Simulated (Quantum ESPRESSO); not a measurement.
## Al3GaAs4 (alloy, x = 0.25, one random ordering in a cell of 16 atoms, cell built by hand): band edges, effective masses and transport

Wanted: the gap, valleys, effective masses and constant-relaxation-time transport of Al3GaAs4 (alloy, x = 0.25, one random ordering in a cell of 16 atoms, cell built by hand).

Main program and level: Quantum ESPRESSO 7.5; DFT PBEsol, scalar-relativistic, plane waves, GBRV ultrasoft pseudopotentials.

The structure was built from a prototype and need not be the compound's stable phase.

## Step 1: Set-up

Symmetry: Amm2, No. 38, orthorhombic system. Conventional cell: a = 4.002 Å, b = 8.003 Å, c = 11.318 Å, α = 90.00°, β = 90.00°, γ = 90.00°. Ga has 4 As at 2.45 Å nearest. Nearest to Al lie 4 As at 2.45 Å. As has 1 Ga at 2.45 Å and 3 Al at 2.45 Å nearest. Nearest to As lie 2 Ga at 2.45 Å and 2 Al at 2.45 Å. Nearest to As lie 4 Al at 2.45 Å. Farther neighbours are not listed.

## Step 2: A first look on a coarse mesh

A cheap first run: it tells metal from semiconductor and sets the mesh and the occupations of what follows.

File probe.in:

```
 &control
    calculation='scf',
    prefix='x',
    outdir='./tmp',
    pseudo_dir='./pseudo',
    tprnfor=.true.,
    tstress=.true.,
    verbosity='high',
 /
 &system
    ibrav=0,
    nat=8,
    ntyp=3,
    ecutwfc=45.0,
    ecutrho=270.0,
    occupations='smearing',
    smearing='gaussian',
    degauss=0.01,
 /
 &electrons
    conv_thr=1.0d-07,
    mixing_beta=0.7,
    electron_maxstep=100,
 /
ATOMIC_SPECIES
 Ga     69.7230  Ga.upf
 Al     26.9815  Al.upf
 As     74.9216  As.upf
CELL_PARAMETERS angstrom
     4.001517000    0.000000000    0.000000000
     0.000000000    4.001517000    5.659000000
     0.000000000   -4.001517000    5.659000000
ATOMIC_POSITIONS crystal
 Ga     0.000000000   0.000000000   0.000000000
 Al     0.500000000   0.500000000   0.000000000
 Al     0.000000000   0.500000000   0.500000000
 Al     0.500000000   0.000000000   0.500000000
 As     0.000000000   0.375000000   0.875000000
 As     0.500000000   0.875000000   0.875000000
 As     0.000000000   0.875000000   0.375000000
 As     0.500000000   0.375000000   0.375000000
K_POINTS automatic
 4 4 4 0 0 0
```

Started as:

```bash
$ OMP_NUM_THREADS=1 mpirun -n 4 pw.x -nk 4 -in probe.in > probe.out
```

What it wrote:

```text
Program PWSCF v.7.5

     This program is part of the open-source Quantum ESPRESSO suite
     for quantum simulation of materials; please cite
         "P. Giannozzi et al., J. Phys.:Condens. Matter 21 395502 (2009);
         "P. Giannozzi et al., J. Phys.:Condens. Matter 29 465901 (2017);
         "P. Giannozzi et al., J. Chem. Phys. 152 154105 (2020);
     in publications or presentations arising from this work. More details at

     Message from routine setup:
     using ibrav=0 with symmetry is DISCOURAGED, use correct ibrav instead

     G-vector sticks info
     --------------------
     sticks:   dense  smooth     PW     G-vecs:    dense   smooth      PW
     Sum        2135    1415    407                91775    49857    7773

     Using Slab Decomposition

     bravais-lattice index     =            0
     lattice parameter (alat)  =       7.5618  a.u.
     unit-cell volume          =    1222.9695 (a.u.)^3
     number of atoms/cell      =            8
     number of atomic types    =            3
     number of electrons       =        48.00
     number of Kohn-Sham states=           29
     kinetic-energy cutoff     =      45.0000  Ry
     charge density cutoff     =     270.0000  Ry
     scf convergence threshold =      1.0E-07
     mixing beta               =       0.7000
     number of iterations used =            8  plain     mixing
     Exchange-correlation= SLA  PW   PSX  PSC
                           (   1   4  10   8   0   0   0)

     celldm(1)=   7.561771  celldm(2)=   0.000000  celldm(3)=   0.000000
     celldm(4)=   0.000000  celldm(5)=   0.000000  celldm(6)=   0.000000

     crystal axes: (cart. coord. in units of alat)
               a(1) = (   1.000000   0.000000   0.000000 )
               a(2) = (   0.000000   1.000000   1.414214 )
               a(3) = (   0.000000  -1.000000   1.414214 )

     reciprocal axes: (cart. coord. in units 2 pi/alat)
               b(1) = (  1.000000  0.000000 -0.000000 )
               b(2) = ( -0.000000  0.500000  0.353553 )
               b(3) = (  0.000000 -0.500000  0.353553 )

     PseudoPot. # 1 for Ga read from file:
     ./pseudo/Ga.upf
     Pseudo is Ultrasoft + core correction, Zval = 19.0
     Using radial grid of  871 points,  6 beta functions with:
                l(1) =   0
                l(2) =   0
                l(3) =   1
                l(4) =   1
                l(5) =   2
                l(6) =   2
     Q(r) pseudized with  8 coefficients,  rinner =    1.250   1.250   1.250
                                                       1.250   1.250

     PseudoPot. # 2 for Al read from file:
     ./pseudo/Al.upf
     Pseudo is Ultrasoft + core correction, Zval =  3.0
     Using radial grid of  893 points,  3 beta functions with:
                l(1) =   0
                l(2) =   1
                l(3) =   2
     Q(r) pseudized with  8 coefficients,  rinner =    0.900   0.900   0.900
                                                       0.900   0.900

     PseudoPot. # 3 for As read from file:
     ./pseudo/As.upf
     Pseudo is Ultrasoft + core correction, Zval =  5.0
     Using radial grid of  875 points,  6 beta functions with:
                l(1) =   0
                l(2) =   0
                l(3) =   1
                l(4) =   1
                l(5) =   2
                l(6) =   2
     Q(r) pseudized with  8 coefficients,  rinner =    1.300   1.300   1.300
                                                       1.300   1.300

     atomic species   valence    mass     pseudopotential
     Ga               19.00    69.72300     Ga( 1.00)
     Al                3.00    26.98150     Al( 1.00)
     As                5.00    74.92160     As( 1.00)

      4 Sym. Ops. (no inversion) found

                                    s                        frac. trans.

      isym =  1     identity

 cryst.   s( 1) = (     1          0          0      )
                  (     0          1          0      )
                  (     0          0          1      )

 cart.    s( 1) = (  1.0000000  0.0000000  0.0000000 )
                  (  0.0000000  1.0000000  0.0000000 )
                  (  0.0000000  0.0000000  1.0000000 )

      isym =  2     180 deg rotation - cart. axis [0,0,1]

 cryst.   s( 2) = (    -1          0          0      )
                  (     0          0          1      )
                  (     0          1          0      )

 cart.    s( 2) = ( -1.0000000  0.0000000  0.0000000 )
                  (  0.0000000 -1.0000000  0.0000000 )
                  (  0.0000000  0.0000000  1.0000000 )

      isym =  3     inv. 180 deg rotation - cart. axis [0,1,0]

 cryst.   s( 3) = (     1          0          0      )
                  (     0          0          1      )
                  (     0          1          0      )

 cart.    s( 3) = (  1.0000000  0.0000000  0.0000000 )
                  (  0.0000000 -1.0000000  0.0000000 )
                  (  0.0000000  0.0000000  1.0000000 )

      isym =  4     inv. 180 deg rotation - cart. axis [1,0,0]

 cryst.   s( 4) = (    -1          0          0      )
                  (     0          1          0      )
                  (     0          0          1      )

 cart.    s( 4) = ( -1.0000000  0.0000000  0.0000000 )
                  (  0.0000000  1.0000000  0.0000000 )
                  (  0.0000000  0.0000000  1.0000000 )

   Cartesian axes

     site n.     atom                  positions (alat units)
         1        Ga     tau(   1) = (   0.0000000   0.0000000   0.0000000  )
         2        Al     tau(   2) = (   0.5000000   0.5000000   0.7071068  )
         3        Al     tau(   3) = (   0.0000000   0.0000000   1.4142137  )
         4        Al     tau(   4) = (   0.5000000  -0.5000000   0.7071068  )
         5        As     tau(   5) = (   0.0000000  -0.5000000   1.7677671  )
         6        As     tau(   6) = (   0.5000000   0.0000000   2.4748739  )
         7        As     tau(   7) = (   0.0000000   0.5000000   1.7677671  )
         8        As     tau(   8) = (   0.5000000   0.0000000   1.0606602  )

   Crystallographic axes

     site n.     atom                  positions (cryst. coord.)
         1        Ga     tau(   1) = (  0.0000000  0.0000000  0.0000000  )
         2        Al     tau(   2) = (  0.5000000  0.5000000 -0.0000000  )
         3        Al     tau(   3) = (  0.0000000  0.5000000  0.5000000  )
         4        Al     tau(   4) = (  0.5000000 -0.0000000  0.5000000  )
         5        As     tau(   5) = (  0.0000000  0.3750000  0.8750000  )
         6        As     tau(   6) = (  0.5000000  0.8750000  0.8750000  )
[...]
k = 0.2500 0.3750-0.0884 (  6249 PWs)   bands (ev):

[...]
occupation numbers
[...]
k = 0.2500 0.2500 0.0000 (  6259 PWs)   bands (ev):

[...]
occupation numbers
[...]
k = 0.2500 0.0000-0.3536 (  6232 PWs)   bands (ev):

[...]
occupation numbers
[...]
k =-0.5000 0.0000 0.0000 (  6236 PWs)   bands (ev):

[...]
occupation numbers
[...]
k =-0.5000-0.1250 0.0884 (  6248 PWs)   bands (ev):

[...]
occupation numbers
[...]
k =-0.5000 0.2500-0.1768 (  6256 PWs)   bands (ev):

[...]
occupation numbers
[...]
k =-0.5000 0.0000 0.1768 (  6244 PWs)   bands (ev):

[...]
7.7597   7.7783   7.7907   8.2796   8.5573

     occupation numbers
[...]
0.0000   0.0000   0.0000   0.0000   0.0000

          k =-0.5000 0.3750-0.0884 (  6250 PWs)   bands (ev):

[...]
7.0149   7.1547   7.7407   8.2187   8.2757

     occupation numbers
[...]
0.0000   0.0000   0.0000   0.0000   0.0000

          k =-0.5000 0.2500 0.0000 (  6218 PWs)   bands (ev):

[...]
7.9918   8.0666   8.5386   8.8983   9.0092

     occupation numbers
[...]
1.0000   1.0000   1.0000   1.0000   1.0000   1.0000   1.0000   1.0000
     1.0000   1.0000   1.0000   1.0000   1.0000   1.0000   1.0000   1.0000
     0.0000   0.0000   0.0000   0.0000   0.0000

          k =-0.5000 0.0000-0.3536 (  6252 PWs)   bands (ev):

   -88.4794 -88.4782 -88.4748  -9.1235  -9.0917  -9.0667  -9.0147  -9.0071
    -5.2815  -5.1654  -4.6214  -4.6176  -1.0652  -0.3575  -0.2787  -0.1678
     3.0484   3.0553   3.0558   3.0665   4.4481   4.4545   4.4842   4.4926
     6.6482   6.6899   6.7044   7.4048   7.4656

     occupation numbers
     1.0000   1.0000   1.0000   1.0000   1.0000   1.0000   1.0000   1.0000
     1.0000   1.0000   1.0000   1.0000   1.0000   1.0000   1.0000   1.0000
     1.0000   1.0000   1.0000   1.0000   1.0000   1.0000   1.0000   1.0000
     0.0000   0.0000   0.0000   0.0000   0.0000

     the Fermi energy is     5.9346 ev

!    total energy              =    -595.14382498 Ry
     estimated scf accuracy    <       0.00000010 Ry
     smearing contrib. (-TS)   =      -0.00000000 Ry
     internal energy E=F+TS    =    -595.14382498 Ry

     The total energy is F=E-TS. E is the sum of the following terms:
     one-electron contribution =    -489.30633333 Ry
     hartree contribution      =     262.46100836 Ry
     xc contribution           =    -185.98481734 Ry
     ewald contribution        =    -182.31368267 Ry

     convergence has been achieved in   9 iterations

     Forces acting on atoms (cartesian axes, Ry/au):

     atom    1 type  1   force =     0.00000000    0.00000000    0.00034066
     atom    2 type  2   force =     0.00000000   -0.00156903   -0.00007946
     atom    3 type  2   force =     0.00000000    0.00000000   -0.00127287
     atom    4 type  2   force =     0.00000000    0.00156903   -0.00007946
     atom    5 type  3   force =     0.00000000    0.00097685    0.00100731
     atom    6 type  3   force =     0.00000000    0.00000000   -0.00103675
     atom    7 type  3   force =    -0.00000000   -0.00097685    0.00100731
     atom    8 type  3   force =     0.00000000    0.00000000    0.00011327
     The non-local contrib.  to forces
     atom    1 type  1   force =     0.00000000    0.00000000   -0.01057814
     atom    2 type  2   force =     0.00000000   -0.00319853   -0.00356324
     atom    3 type  2   force =     0.00000000    0.00000000   -0.00586010
     atom    4 type  2   force =     0.00000000    0.00319853   -0.00356324
     atom    5 type  3   force =     0.00000000    0.04878860    0.02942073
     atom    6 type  3   force =     0.00000000    0.00000000   -0.07724510
     atom    7 type  3   force =     0.00000000   -0.04878860    0.02942073
     atom    8 type  3   force =     0.00000000    0.00000000   -0.00339265
     The ionic contribution  to forces
[...]
The local contribution  to forces
[...]
The core correction contribution to forces
[...]
The Hubbard contrib.    to forces
[...]
The SCF correction term to forces
     atom    1 type  1   force =     0.00000000    0.00000000   -0.00030563
     atom    2 type  2   force =    -0.00000000    0.00007400   -0.00000821
     atom    3 type  2   force =    -0.00000000   -0.00000000    0.00006288
     atom    4 type  2   force =    -0.00000000   -0.00007400   -0.00000821
     atom    5 type  3   force =     0.00000000    0.00008662    0.00003850
     atom    6 type  3   force =    -0.00000000    0.00000000   -0.00009032
     atom    7 type  3   force =     0.00000000   -0.00008662    0.00003850
     atom    8 type  3   force =     0.00000000    0.00000000    0.00001666

     Total force =     0.003420     Total SCF correction =     0.000367
     SCF correction compared to forces is large: reduce conv_thr to get better values

     Computing stress (Cartesian axis) and pressure

          total   stress  (Ry/bohr**3)                   (kbar)     P=        7.57
   0.00008444   0.00000000   0.00000000           12.42        0.00        0.00
   0.00000000   0.00004078  -0.00000000            0.00        6.00       -0.00
   0.00000000  -0.00000000   0.00002919            0.00       -0.00        4.29

     kinetic stress (kbar)   3670.45      0.00      0.00
                                0.00   3659.17      0.00
                                0.00      0.00   3656.25

     local   stress (kbar)  -9029.09      0.00      0.00
                                0.00    824.31      0.00
                                0.00      0.00   -104.08

     nonloc. stress (kbar)  -1441.40      0.00      0.00
                                0.00  -1435.92     -0.00
                                0.00      0.00  -1435.73

     hartree stress (kbar)  13604.77      0.00     -0.00
                                0.00   8753.88      0.00
                               -0.00      0.00   9211.52

     exc-cor stress (kbar)  12610.13     -0.00     -0.00
                               -0.00  12610.01     -0.00
                               -0.00     -0.00  12609.96

     corecor stress (kbar) -15271.41     -0.00      0.00
                               -0.00 -15270.35      0.00
                                0.00      0.00 -15270.12

     ewald   stress (kbar)  -4131.03     -0.00      0.00
                               -0.00  -9135.10      0.00
                                0.00      0.00  -8663.50

     hubbard stress (kbar)      0.00      0.00      0.00
                                0.00      0.00      0.00
                                0.00      0.00      0.00

     DFT-D   stress (kbar)      0.00      0.00      0.00
[...]
XDM     stress (kbar)      0.00      0.00      0.00
[...]
dft-nl  stress (kbar)      0.00      0.00      0.00
                                0.00      0.00      0.00
                                0.00      0.00      0.00

     TS-vdW  stress (kbar)      0.00      0.00      0.00
                                0.00      0.00      0.00
                                0.00      0.00      0.00

     MDB     stress (kbar)      0.00      0.00      0.00
                                0.00      0.00      0.00
                                0.00      0.00      0.00

     3D-RISM stress (kbar)      0.00      0.00      0.00
                                0.00      0.00      0.00
                                0.00      0.00      0.00

     Writing all to output data dir ./tmp/x.save/ :
     XML data file, charge density, pseudopotentials, collected wavefunctions

   JOB DONE.
```

It took 28 s on 4 MPI ranks of Arm Neoverse V2, shared host; peak memory 0.21 GiB.

A gap read on the k-mesh alone can miss the band edges.

This step gave:

```yaml
free_energy: -8097.3442 eV
energy_per_atom: -1012.1680 eV
volume_per_atom: 22.65 Å³
pressure: 0.757 GPa
gap_on_the_ground_state_mesh: 1.079 eV
```

The cell starts near rest (0.8 GPa), and the mesh shows a gap of 1.08 eV.

(Part 1 of 7 ends here.)

[Launcher and loader lines and one remark on files are left out of these logs.]

[Logs are printed without paths, hosts, clocks, repeated set-up lines and the standing remarks that a program may print on its own settings, such as how far it seeks lower states.]

[Hosts, paths, dates, database ids (printed as entryN), source tags and the programs' standing remarks are cut or masked in the printed files.]
